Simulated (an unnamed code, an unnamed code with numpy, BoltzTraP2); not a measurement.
## BeCdO2 (invented, CuAu-ordered zincblende type): Seebeck coefficient, 600 K against p-type doping, fitted and tested on a withheld row

System: BeCdO2 (invented, CuAu-ordered zincblende type), 1 Be, 1 Cd and 2 O in the cell, space group P-4m2. Cell as run: a = 3.016, b = 3.016, c = 4.852 Å, angles 90.0, 90.0, 90.0°, 4 atoms. From the study “BeCdO2 (invented, CuAu-ordered zincblende type): band edges, effective masses and transport”.

Method: DFT PBE, scalar-relativistic, plane waves, PAW (unnamed code). Settings shared by all rows: cutoff 420 eV. Semilocal functionals usually give gaps that are too small, and light masses that are too light along with them. Spin–orbit coupling is left out, which can shift and split bands of the heavier elements. The structure was built on a prototype and is not known to exist; its stability against other structures was not tested.

Boltzmann transport in rigid bands with a constant relaxation time, without phonon drag. Mean of the diagonal.

The table, with one value held back:

```csv
p-type doping (cm⁻³),"Seebeck coefficient, 600 K (μV/K)"
1.000e17,769.1
1.000e18,804.0
3.000e18,711.8
1.000e19,608.5
3.000e19,514.3
1.000e20,?
3.000e20,322.3
1.000e21,232.8
```

Q: What Seebeck coefficient, 600 K should the row at p-type doping = 1.000e20 cm⁻³ hold? Fit a suitable law to the other rows.

**Law.** For a non-degenerate semiconductor the Seebeck coefficient moves by (k/e) ln 10 = 198 μV/K for each decade of carriers, a straight line in log10 n. Only rows with |S| over 200 μV/K (a picked bound, near the onset of degeneracy) and past any maximum of |S| are used. In symbols, S = c0 + c1 log10 n, with Seebeck coefficient, 600 K in μV/K.

**Fit.** Least squares on 5 rows: the means are 19.6862 for log10 n and 477.94 for the value; the sums about the means are Sxx = 4.32823 and Sxy = -825.125. So c1 = Sxy/Sxx = -190.638 and c0 = 477.94 − c1 × 19.6862 = 4230.87.

```csv
p-type doping (cm⁻³),log10 n,computed,fit,computed − fit
3.000e18,18.477,711.8,708.45,3.35
1.000e19,19,608.5,608.75,-0.25
3.000e19,19.477,514.3,517.81,-3.51
3.000e20,20.477,322.3,327.18,-4.88
1.000e21,21,232.8,227.47,5.33
```

The slope is -191 μV/K a decade, 96 % of the non-degenerate 198.

**Prediction.** At p-type doping = 1.000e20 cm⁻³, log10 n = 20, so the law predicts 418.11 μV/K. The computed value is 412.3 μV/K, 5.81 below the prediction (1.4 % of it). The row lies between fitted rows, so this is an interpolation. The miss is 1.5 times the rms residual of the fit, 3.89.

Wall times in the study that this comes from, which may hold more runs than are used here (unnamed code, PBE, BeCdO2, 4 atoms, cutoff 420 eV), all on 2 threads of AMD EPYC 9R45 (Zen 5), shared host:

| run | k-mesh | dense mesh | runs | wall time |
| --- | --- | --- | --- | --- |
| SCF | 6×6×4 | – | 1 | 0.44 s |
| cell relaxation | 6×6×4 | – | 1 | 3.5 s |
| cell relaxation | 10×10×6 | – | 2 | 5 to 5.6 s each |
| SCF, dense-mesh levels and bands, from a saved state | 10×10×6 | 20×20×12 | 1 | 6.7 s |
| SCF and states at listed k-points, from a saved state | 10×10×6 | – | 3 | 1.7 to 3.4 s each |

[Launcher and loader lines and one remark on files are left out of these logs.]

[Logs are printed without paths, hosts, clocks, repeated set-up lines and the standing remarks that a program may print on its own settings, such as how far it seeks lower states.]

[Hosts, paths, dates, database ids (printed as entryN), source tags and the programs' standing remarks are cut or masked in the printed files.]
